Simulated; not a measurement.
**How fast states decay through RbSBrO2**

Wanted: the relaxed cell of RbSBrO2, its band edges and its decay constants. It is built by putting Br for F in the RbSO2F structure of space group P2_1/m, with the volume rescaled by atomic radii. The parent structure comes from the Materials Project.

Calculated with an electronic-structure code; r2SCAN DFT, plane waves, PAW files, in the first sound run; inputs show where later runs differ.

The structure was built from a prototype and need not be the compound's stable phase.

## 1. Set-up

It takes space group P2_1/m (No. 11, monoclinic). Conventional cell: a = 5.169 Å, b = 6.380 Å, c = 7.829 Å, α = 90.00°, β = 107.79°, γ = 90.00°. Nearest to Rb lie 3 Br at 3.18 to 3.47 Å and 6 O at 3.20 to 3.34 Å. Nearest to S lie 2 O at 1.57 Å and 1 Br at 1.94 Å. O has 1 S at 1.57 Å and 3 Rb at 3.20 to 3.34 Å nearest. Nearest to Br lie 2 S at 1.94 to 3.31 Å and 3 Rb at 3.18 to 3.47 Å. It derives from RbSO2F. Br for F in the RbSO2F structure of space group P2_1/m. Farther neighbours and most contacts between anions are not listed.

Coordinates:

```cif
data_structure
_symmetry_space_group_name_H-M 'P2_1/m'
_symmetry_Int_Tables_number 11
_cell_length_a 5.1690
_cell_length_b 6.3797
_cell_length_c 7.8295
_cell_angle_alpha 90.000
_cell_angle_beta 107.792
_cell_angle_gamma 90.000
_cell_volume 245.84
loop_
_atom_site_label
_atom_site_type_symbol
_atom_site_symmetry_multiplicity
_atom_site_Wyckoff_symbol
_atom_site_fract_x
_atom_site_fract_y
_atom_site_fract_z
_atom_site_occupancy
Rb1 Rb 2 e 0.84316 0.75000 0.71523 1
S1 S 2 e 0.60100 0.75000 0.18390 1
O1 O 4 f 0.66523 0.54700 0.30174 1
Br1 Br 2 e 0.79199 0.25000 0.87670 1
```

## 2. Cell and atoms at rest

The substituted atoms don't fit the parent's cell, so cell and atoms relax together. A small smearing keeps the run stable in case the gap closes on the way.

The input, input.yaml:

```yaml
crystal:
  lattice:
    - [5.168980099, 0.0, 0.0]
    - [0.0, 6.3797422405, 0.0]
    - [-2.3923891895, 0.0, 7.4549899082]
  atoms:
    - { symbol: Rb, position: [0.843156, 0.75, 0.71523] }
    - { symbol: Rb, position: [0.156844, 0.25, 0.28477] }
    - { symbol: S, position: [0.600997, 0.75, 0.183903] }
    - { symbol: S, position: [0.399003, 0.25, 0.816097] }
    - { symbol: O, position: [0.665225, 0.546997, 0.30174] }
    - { symbol: O, position: [0.334775, 0.046997, 0.69826] }
    - { symbol: O, position: [0.334775, 0.453003, 0.69826] }
    - { symbol: O, position: [0.665225, 0.953003, 0.30174] }
    - { symbol: Br, position: [0.791989, 0.25, 0.876697] }
    - { symbol: Br, position: [0.208011, 0.75, 0.123303] }
kpoints:
  mp_grid: { grid: [4, 4, 4] }
scf:
  occupations: { method: gaussian, width: 0.03 }
hamiltonian:
  xc: r2scan
output:
  forces: true
  stress: true
relax:
  f_tol: 0.02
  max_steps: 60
  cell: {}
```

Command:

```sh
$ dft run input.yaml --threads 2 --pin off --max-ram 4096MiB --backend cpu --events-out ev --progress --plain --runs-dir out
```

Numbers of over 12 decimals in the logs are rounded to 6 here.

The program printed:

```text
Engine: dft, aarch64-unknown-linux-gnu
Pseudopotentials: kind: paw
Pseudopotential: Rb, paw, valence charge 9, recommended cutoff 500 eV (meta_gga), Rb.paw
Pseudopotential: S, paw, valence charge 6, recommended cutoff 500 eV (meta_gga), S.paw
Pseudopotential: O, paw, valence charge 6, recommended cutoff 500 eV (meta_gga), O.paw
Pseudopotential: Br, paw, valence charge 7, recommended cutoff 500 eV (meta_gga), Br.paw
Functional definition: r2SCAN
  parameter k0 = 0.174
  parameter k1 = 0.065
  parameter a1 = 4.9479
  exchange = r2scan_x(k0 = k0, k1 = k1, a1 = a1)
  correlation = r2scan_c
Crystal: 10 atoms, lattice volume = 245.841 Å³
Basis set: ecut = 500 eV, 6275 PW (Γ), exchange–correlation on 160×192×240 points (64 copies of the dense FFT grid, shifted against one another)
Bands: 44, of which v1, the nominal top of the filled ones, is band 34 counted from 1 (33 counted from 0)
Symmetry: 4 space group operations
Space group: P21/m (ITA 11), of the structure as read, at distance tolerance 6.3e-5 Å
k-points: 30 of 64
Non-local potential: Rb, projectors of the file, l = 0: 3, l = 1: 2, l = 2: 2
Non-local potential: S, projectors of the file, l = 0: 2, l = 1: 2, l = 2: 2
Non-local potential: O, projectors of the file, l = 0: 2, l = 1: 2, l = 2: 1
Non-local potential: Br, projectors of the file, l = 0: 2, l = 1: 2, l = 2: 2
PAW form: soft (Blöchl's): semilocal exchange-correlation on the pseudo side does not see the compensation charge
PAW frozen core: Rb, regenerated for the run's functional (the file was generated under x = pbe(κ = 0.804, μ = 0.219515), c = pbe(β = 0.066725))
PAW frozen core: S, regenerated for the run's functional (the file was generated under x = pbe(κ = 0.804, μ = 0.219515), c = pbe(β = 0.066725))
PAW frozen core: O, regenerated for the run's functional (the file was generated under x = pbe(κ = 0.804, μ = 0.219515), c = pbe(β = 0.066725))
PAW frozen core: Br, regenerated for the run's functional (the file was generated under x = pbe(κ = 0.804, μ = 0.219515), c = pbe(β = 0.066725))
PAW one-centre angular grid: Rb, 302 points (default); XC on 160 Gauss nodes
PAW one-centre angular grid: S, 302 points (default); XC on 160 Gauss nodes
PAW one-centre angular grid: O, 302 points (default); XC on 160 Gauss nodes
PAW one-centre angular grid: Br, 302 points (default); XC on 160 Gauss nodes
Initial density: superposition of atomic densities (neutral atoms: chi_scale 0, normalization atom), corrected by the library's trained network
Initial wavefunctions: pseudopotential atomic-orbital guess
Functional: x = r2scan, c = r2scan; τ floored in thin density (d = 2e-4 eV/Å³)
SCF iter   1: F=—  HF=-16227.444891 eV  |F-HF|=—  |Δ(HF+E_count)|=         —  Δρ=7.42e-3  dr2=1.35e-1  dr2_τ=4.57e-1  ethr=1.77e-3  ⟨swp⟩=9.9  Hψ=7252  notcnv=0  defer=17
preconditioner: auto → Resta (q_TF=auto, 2.202 Å⁻¹)  ε∞=2.9  [insulator: Δε(μ)=3.533 eV  Ē_g=13.257 eV  σ=0.030 eV  W_gap=1.00  n_scr=44 (ndim 8)  ℏωp=18.3 eV  f_vac=0.134  D(μ)=0.00/eV (n_scr^D=0)  ε∞_Penn≈2.9]
SCF iter   2: F=—  HF=-16227.570571 eV  |F-HF|=—  |Δ(HF+E_count)|=   1.26e-1  Δρ=4.22e-3  dr2=1.85e-2  dr2_τ=4.72e-3  ethr=1.99e-4  ⟨swp⟩=3.0  Hψ=2851  notcnv=0  defer=115
SCF iter   3: F=—  HF=-16227.568549 eV  |F-HF|=—  |Δ(HF+E_count)|=   2.02e-3  Δρ=1.79e-3  dr2=5.19e-3  dr2_τ=3.08e-4  ethr=2.71e-5  ⟨swp⟩=2.5  Hψ=2079  notcnv=0  defer=55
automatic band count: iteration 3 solves 42 bands in place of 44: the levels show a gap, and the empty bands left out lie too high to hold charge; the band table lists the bands solved (type scf.n_extra_bands for more)
SCF iter   4: F=—  HF=-16227.568044 eV  |F-HF|=—  |Δ(HF+E_count)|=   5.05e-4  Δρ=3.61e-4  dr2=3.48e-4  dr2_τ=3.39e-5  ethr=7.63e-6  ⟨swp⟩=2.1  Hψ=1831  notcnv=0  defer=55
SCF iter   5: F=—  HF=-16227.568113 eV  |F-HF|=—  |Δ(HF+E_count)|=   6.88e-5  Δρ=9.28e-5  dr2=3.54e-5  dr2_τ=2.03e-6  ethr=5.11e-7  ⟨swp⟩=2.1  Hψ=2020  notcnv=0  defer=55
SCF iter   6: F=—  HF=-16227.568134 eV  |F-HF|=—  |Δ(HF+E_count)|=   2.06e-5  Δρ=2.56e-5  dr2=2.37e-6  dr2_τ=1.30e-7  ethr=5.20e-8  ⟨swp⟩=2.0  Hψ=1941  notcnv=0  defer=55
SCF iter   7: F=-16227.568137 eV  HF=-16227.568137 eV  |F-HF|=1.06e-7  |Δ(HF+E_count)|=   3.03e-6  Δρ=5.08e-6  dr2=8.15e-8  dr2_τ=1.15e-8  ethr=1.47e-10  ⟨swp⟩=4.1  Hψ=6329  notcnv=0
SCF 1 converged in 7 iterations: F = -16227.568137 eV  dr2 = 8.15e-8
  greatest PAW one-centre occupation: 0.973 electrons in one spin orbital (limit 2), on the Rb atom at site 1 (counted from 0), in its partial waves of l = 0
relax step   1: F+E_penalty+E_count = -16227.56813667 eV  Δ(F+E_penalty+E_count) = +0.000e0 eV  max|allowed force component| = 7.694e0 eV/Å  Δτ_max = 0.0000 Å  P = +3.612 GPa  Ω = 245.841 Å³  (7 SCF iters, dr2 threshold 1.00e-7 eV, accepted)
Crystal: 10 atoms, lattice volume = 248.456 Å³
Basis set: ecut = 500 eV, 6337 PW (Γ), exchange–correlation on 160×192×240 points (64 copies of the dense FFT grid, shifted against one another)
Initial density: handed on by an earlier stage of this run
Initial wavefunctions: those handed on with the density
iter 1 solved again at ethr=1.05e-3 eV; its pass at ethr=3.10e-3 eV (dr2=7.17e-1 eV) is discarded
SCF iter   1: F=—  HF=-16230.436140 eV  |F-HF|=—  |Δ(HF+E_count)|=         —  Δρ=1.68e-2  dr2=7.26e-1  dr2_τ=2.79e0  ethr=1.05e-3  ⟨swp⟩=1.0  Hψ=7394  notcnv=0
automatic band count: iteration 1 solves 39 bands in place of 44: the levels show a gap, and the empty bands left out lie too high to hold charge; the band table lists the bands solved (type scf.n_extra_bands for more)
preconditioner: auto → Resta (q_TF=auto, 2.198 Å⁻¹)  ε∞=3.4  [insulator: Δε(μ)=2.443 eV  Ē_g=11.772 eV  σ=0.030 eV  W_gap=1.00  n_scr=44 (ndim 8)  ℏωp=18.2 eV  f_vac=0.135  D(μ)=0.00/eV (n_scr^D=0)  ε∞_Penn≈3.4]
SCF iter   2: F=—  HF=-16230.619858 eV  |F-HF|=—  |Δ(HF+E_count)|=   1.84e-1  Δρ=7.83e-3  dr2=1.10e-1  dr2_τ=1.08e-2  ethr=1.05e-3  ⟨swp⟩=3.6  Hψ=2550  notcnv=0  defer=1
SCF iter   3: F=—  HF=-16230.617507 eV  |F-HF|=—  |Δ(HF+E_count)|=   2.35e-3  Δρ=2.58e-3  dr2=1.53e-2  dr2_τ=1.56e-3  ethr=1.62e-4  ⟨swp⟩=3.1  Hψ=2294  notcnv=0  defer=24
SCF iter   4: F=—  HF=-16230.620214 eV  |F-HF|=—  |Δ(HF+E_count)|=   2.71e-3  Δρ=1.33e-3  dr2=3.82e-3  dr2_τ=5.06e-4  ethr=2.25e-5  ⟨swp⟩=2.1  Hψ=2183  notcnv=0  defer=30
SCF iter   5: F=—  HF=-16230.620684 eV  |F-HF|=—  |Δ(HF+E_count)|=   4.70e-4  Δρ=3.10e-4  dr2=1.77e-4  dr2_τ=2.23e-5  ethr=5.62e-6  ⟨swp⟩=2.0  Hψ=2210  notcnv=0  defer=30
[...]
relax step  18: F+E_penalty+E_count = -16231.88615504 eV  Δ(F+E_penalty+E_count) = +1.536e-4 eV  max|allowed force component| = 3.975e-2 eV/Å  Δτ_max = 0.0078 Å  P = -0.006 GPa  Ω = 247.193 Å³  energy of the carried Pulay correction = -3.046e-4 eV  (6 SCF iters, dr2 threshold 2.68e-8 eV, rejected (line search))
relax step  19: F+E_penalty+E_count = -16231.88644736 eV  Δ(F+E_penalty+E_count) = -1.387e-4 eV  max|allowed force component| = 9.369e-3 eV/Å  Δτ_max = 0.0038 Å  P = -0.009 GPa  Ω = 246.975 Å³  energy of the carried Pulay correction = -2.556e-4 eV  (8 SCF iters, accepted)
relax step  20: F+E_penalty+E_count = -16231.89574022 eV  Δ(F+E_penalty+E_count) = -9.293e-3 eV  max|allowed force component| = 1.049e-2 eV/Å  Δτ_max = 0.0000 Å  P = +0.068 GPa  Ω = 246.975 Å³  stress off target by 1.87e-1 GPa  SCF on the basis re-selected at this cell (its energy is not comparable with the rows above)  (7 SCF iters)
relax step  21: F+E_penalty+E_count = -16231.89700936 eV  Δ(F+E_penalty+E_count) = -1.269e-3 eV  max|allowed force component| = 3.027e-2 eV/Å  Δτ_max = 0.0097 Å  P = +0.042 GPa  Ω = 247.816 Å³  energy of the carried Pulay correction = -1.987e-4 eV  (6 SCF iters, dr2 threshold 8.77e-8 eV, accepted)
relax step  22: F+E_penalty+E_count = -16231.89776266 eV  Δ(F+E_penalty+E_count) = -7.533e-4 eV  max|allowed force component| = 6.247e-2 eV/Å  Δτ_max = 0.0092 Å  P = +0.037 GPa  Ω = 248.212 Å³  energy of the carried Pulay correction = -3.027e-4 eV  (7 SCF iters, dr2 threshold 5.73e-8 eV, accepted)
relax step  23: F+E_penalty+E_count = -16231.89795562 eV  Δ(F+E_penalty+E_count) = -1.930e-4 eV  max|allowed force component| = 5.536e-2 eV/Å  Δτ_max = 0.0067 Å  P = +0.029 GPa  Ω = 248.097 Å³  energy of the carried Pulay correction = -2.793e-4 eV  (6 SCF iters, dr2 threshold 2.44e-7 eV, accepted)
relax step  24: F+E_penalty+E_count = -16231.89814889 eV  Δ(F+E_penalty+E_count) = -1.933e-4 eV  max|allowed force component| = 3.326e-2 eV/Å  Δτ_max = 0.0096 Å  P = +0.021 GPa  Ω = 247.940 Å³  energy of the carried Pulay correction = -2.472e-4 eV  (6 SCF iters, dr2 threshold 1.92e-7 eV, accepted)
relax step  25: F+E_penalty+E_count = -16231.89819238 eV  Δ(F+E_penalty+E_count) = -4.350e-5 eV  max|allowed force component| = 2.118e-2 eV/Å  Δτ_max = 0.0033 Å  P = +0.006 GPa  Ω = 248.036 Å³  energy of the carried Pulay correction = -2.691e-4 eV  (6 SCF iters, dr2 threshold 6.91e-8 eV, accepted)
relax step  26: F+E_penalty+E_count = -16231.89823150 eV  Δ(F+E_penalty+E_count) = -3.911e-5 eV  max|allowed force component| = 7.110e-3 eV/Å  Δτ_max = 0.0058 Å  P = -0.011 GPa  Ω = 248.142 Å³  energy of the carried Pulay correction = -2.918e-4 eV  (6 SCF iters, dr2 threshold 2.81e-8 eV, accepted)
iter 1 solved again at ethr=4.57e-7 eV; its pass at ethr=3.10e-3 eV (dr2=3.11e-4 eV) is discarded
SCF iter   1: F=—  HF=-16231.898331 eV  |F-HF|=—  |Δ(HF+E_count)|=         —  Δρ=8.55e-5  dr2=6.72e-7  dr2_τ=2.32e-6  ethr=4.57e-7  ⟨swp⟩=3.6  Hψ=11060  notcnv=0
preconditioner: auto → Resta (q_TF=auto, 2.199 Å⁻¹)  ε∞=3.1  [insulator: Δε(μ)=2.091 eV  Ē_g=12.133 eV  σ=0.030 eV  W_gap=1.00  n_scr=38 (ndim 8)  ℏωp=17.6 eV  f_vac=0.094  D(μ)=0.00/eV (n_scr^D=0)  ε∞_Penn≈3.1]
SCF iter   2: F=—  HF=-16231.898493 eV  |F-HF|=—  |Δ(HF+E_count)|=   1.62e-4  Δρ=4.32e-5  dr2=1.79e-7  dr2_τ=2.47e-6  ethr=9.88e-10  ⟨swp⟩=3.0  Hψ=2850  notcnv=0
SCF iter   3: F=—  HF=-16231.898498 eV  |F-HF|=—  |Δ(HF+E_count)|=   4.65e-6  Δρ=3.32e-6  dr2=2.37e-8  dr2_τ=6.80e-9  ethr=2.64e-10  ⟨swp⟩=2.0  Hψ=2340  notcnv=0
SCF iter   4: F=—  HF=-16231.898498 eV  |F-HF|=—  |Δ(HF+E_count)|=   3.64e-9  Δρ=9.57e-7  dr2=1.43e-9  dr2_τ=3.89e-10  ethr=3.49e-11  ⟨swp⟩=2.0  Hψ=2090  notcnv=0
SCF iter   5: F=—  HF=-16231.898498 eV  |F-HF|=—  |Δ(HF+E_count)|=   1.24e-9  Δρ=4.23e-7  dr2=3.44e-10  dr2_τ=5.09e-11  ethr=2.11e-12  ⟨swp⟩=2.0  Hψ=2082  notcnv=0
SCF iter   6: F=-16231.898498 eV  HF=-16231.898498 eV  |F-HF|=4.55e-11  |Δ(HF+E_count)|=  2.22e-10  Δρ=1.07e-7  dr2=3.90e-11  dr2_τ=4.92e-12  ethr=1.00e-12  ⟨swp⟩=5.0  Hψ=5229  notcnv=0
SCF 27 converged in 6 iterations: F = -16231.898498 eV  dr2 = 3.90e-11
relax step  27: F+E_penalty+E_count = -16231.89849761 eV  Δ(F+E_penalty+E_count) = -2.661e-4 eV  max|allowed force component| = 7.190e-3 eV/Å  Δτ_max = 0.0000 Å  P = -0.011 GPa  Ω = 248.142 Å³  stress off target by 1.69e-2 GPa  SCF on the basis re-selected at this cell (its energy is not comparable with the rows above)  (6 SCF iters)
basis re-selected at this cell: Δ(F+E_penalty+E_count) = -2.661e-4 eV, ΔP = -0.001 GPa vs the last step (what re-selecting the basis moved, of the pressure what is left beyond the Pulay correction that the steps carried, after the strain that the cell walked since its last selection, with what the two solves' SCF thresholds leave and, on support functions, any second-order correction that the steps lacked; it is no m [...]
SCF converged after 6 iterations
Free energy (F): -16231.898498 eV
Harris-Foulkes:  -16231.898498 eV  (|F-HF|=4.55e-11)
Internal energy: -16231.898498 eV  (E = F + TS)
E sigma→0 (E₀):  -16231.898498 eV
Fermi energy:    3.135808 eV
--- Per-component energies (eV) ---
  E_band       = -471.377337
  E_kinetic    = 1576.594484
  E_local      = -4080.675086  (includes V_loc(G=0)·N_el)
  E_nonlocal   = 731.488888
  E_hartree    = 1316.461494
  E_xc         = -1225.131227
  E_vxc        = -1144.331500  (∫ρ·V_xc dr)
  E_paw        = -11669.456530  (= ΣΔE_a)
  E_vpaw       = -255.480959  (= ΣTr[D̂ρ^β])
  E_aug_tail   = 0.004027  (compensation charges beyond the density's cutoff)
  E_vtau       = 68.099818  (kinetic-family band-sum trace: ∫τ·v_τ [+ j·A + Jᵃ·Aᵃ] dr)
  E_ewald      = -2880.227009
  E_core_change = -0.957539  (= ΣΔE_core)
  E_smearing   = -0.000000  (= −TS)
  E_closure    = 0.000000  (closes the sum)
  Σ components = -16231.898498   (vs F -16231.898498, Δ=0.00e0)
--- Forces (eV/Å), atoms counted from 1 ---
  atom   1  Rb     0.00256157     0.00000000    -0.00129529
  atom   2  Rb    -0.00256157    -0.00000000     0.00129529
  atom   3  S     -0.00302575    -0.00000000     0.00718986
  atom   4  S      0.00302575     0.00000000    -0.00718986
  atom   5  O      0.00243617     0.00402907    -0.00433971
  atom   6  O     -0.00243617     0.00402907     0.00433971
  atom   7  O     -0.00243617    -0.00402907     0.00433971
  atom   8  O      0.00243617    -0.00402907    -0.00433971
  atom   9  Br    -0.00208898    -0.00000000     0.00320265
  atom  10  Br     0.00208898     0.00000000    -0.00320265
  max |Σ_I F_I| component: 8.67e-19 eV/Å
--- Stress (GPa, compression-positive) ---
       -0.001369       0.000000       0.003036
        0.000000      -0.016468      -0.000000
        0.003036      -0.000000      -0.016305
  P = ⅓ Tr σ = -0.0114 GPa (-0.114 kbar)
--- Relaxed structure (25 steps of the walk, 24 accepted, 2 SCFs on fresh bases) ---
  F+E_penalty+E_count = -16231.89849761 eV   max|allowed force component| = 7.190e-3 eV/Å   (the final SCF, on the basis selected at the relaxed cell)
  cell:  # Å, volume = 248.1424 Å³
    - [5.302005, 1.6628395948095286e-16, 0.748876]
    - [2.0523367857877016e-16, 6.137917, 6.129313068246424e-17]
    - [-1.373887, -5.33864253279666e-18, 7.430947]
  atoms:
    - { symbol: Rb, position: [0.745484, 0.750000, 0.718473] }
    - { symbol: Rb, position: [0.254516, 0.250000, 0.281527] }
    - { symbol: S, position: [0.739711, 0.750000, 0.236130] }
    - { symbol: S, position: [0.260289, 0.250000, 0.763870] }
    - { symbol: O, position: [0.740600, 0.551842, 0.344036] }
    - { symbol: O, position: [0.259400, 0.051842, 0.655964] }
    - { symbol: O, position: [0.259400, 0.448158, 0.655964] }
    - { symbol: O, position: [0.740600, 0.948158, 0.344036] }
    - { symbol: Br, position: [0.743435, 0.250000, 0.915046] }
    - { symbol: Br, position: [0.256565, 0.750000, 0.084954] }
```

Wall time 6.7 min (2 threads of Arm Neoverse V2, shared host); peak memory 1.1 GiB.

Relaxation path (22 of 27):

| step | energy less that of the first step (eV) | largest force component (eV/Å) | pressure (GPa) | volume (Å³) |
| --- | --- | --- | --- | --- |
| 1 | 0.0000 | 7.6944 | 3.61 | 245.84 |
| 2 | -3.0527 | 3.0272 | -1.00 | 248.46 |
| 3 | -3.9149 | 1.0896 | 0.20 | 255.90 |
| 5 | -4.1671 | 0.4206 | 0.59 | 260.45 |
| 6 | -4.2410 | 0.2269 | 0.32 | 256.70 |
| 7 | -4.2754 | 0.1423 | 0.04 | 251.81 |
| 8 | -4.2899 | 0.1321 | 0.05 | 252.15 |
| 10 | -4.3044 | 0.0331 | -0.05 | 251.82 |
| 11 | -4.3066 | 0.0688 | -0.05 | 250.73 |
| 12 | -4.3125 | 0.0807 | -0.16 | 248.48 |
| 13 | -4.3145 | 0.0518 | -0.04 | 247.26 |
| 15 | -4.3180 | 0.0459 | 0.01 | 246.37 |
| 16 | -4.3184 | 0.0229 | 0.02 | 246.31 |
| 17 | -4.3182 | 0.0207 | 0.01 | 247.17 |
| 18 | -4.3180 | 0.0398 | -0.01 | 247.19 |
| 20* | -4.3276 | 0.0105 | 0.07 | 246.97 |
| 21 | -4.3289 | 0.0303 | 0.04 | 247.82 |
| 22 | -4.3296 | 0.0625 | 0.04 | 248.21 |
| 23 | -4.3298 | 0.0554 | 0.03 | 248.10 |
| 25 | -4.3301 | 0.0212 | 0.01 | 248.04 |
| 26 | -4.3301 | 0.0071 | -0.01 | 248.14 |
| 27* | -4.3304 | 0.0072 | -0.01 | 248.14 |

Relaxation steps marked * repeat the geometry before them on a plane-wave basis chosen anew for their cell, so energy and pressure can jump there. Other such steps can lie between the rows shown. Relaxation step 18 was tried and not accepted.

The run keeps the 4 symmetry operations that it works with, so distortions that break them were not tested.

| cell as run | before | after | change |
| --- | --- | --- | --- |
| a (Å) | 5.169 | 5.355 | +3.6 % |
| b (Å) | 6.380 | 6.138 | -3.8 % |
| c (Å) | 7.829 | 7.557 | -3.5 % |
| β (°) | 107.79 | 92.44 | -14.2 % |
| volume (Å³/atom) | 24.58 | 24.81 | +0.9 % |

The atoms that moved most (Å, as changes of fractional coordinates times the final cell):

| atom | dx | dy | dz | length |
| --- | --- | --- | --- | --- |
| S4 | -0.664 | 0.000 | -0.492 | 0.826 |
| S3 | 0.664 | 0.000 | 0.492 | 0.826 |
| Rb2 | 0.522 | 0.000 | 0.049 | 0.525 |
| Rb1 | -0.522 | 0.000 | -0.049 | 0.525 |
| O5 | 0.342 | 0.030 | 0.371 | 0.505 |
| O6 | -0.342 | 0.030 | -0.371 | 0.505 |
| O7 | -0.342 | -0.030 | -0.371 | 0.505 |
| O8 | 0.342 | -0.030 | 0.371 | 0.505 |

Numbers from this step:

```yaml
free_energy: -16231.8985 eV
fermi_energy: 3.136 eV
pressure: -0.01138 GPa
```

The largest force component on a free atom ends at 0.0072 eV/Å.

(Continued in part 2 of 3.)

[Logs are printed without paths, hosts, clocks, repeated set-up lines and the standing remarks that a program may print on its own settings, such as how far it seeks lower states.]

[Hosts, paths, dates, database ids (printed as entryN), source tags and the programs' standing remarks are cut or masked in the printed files.]
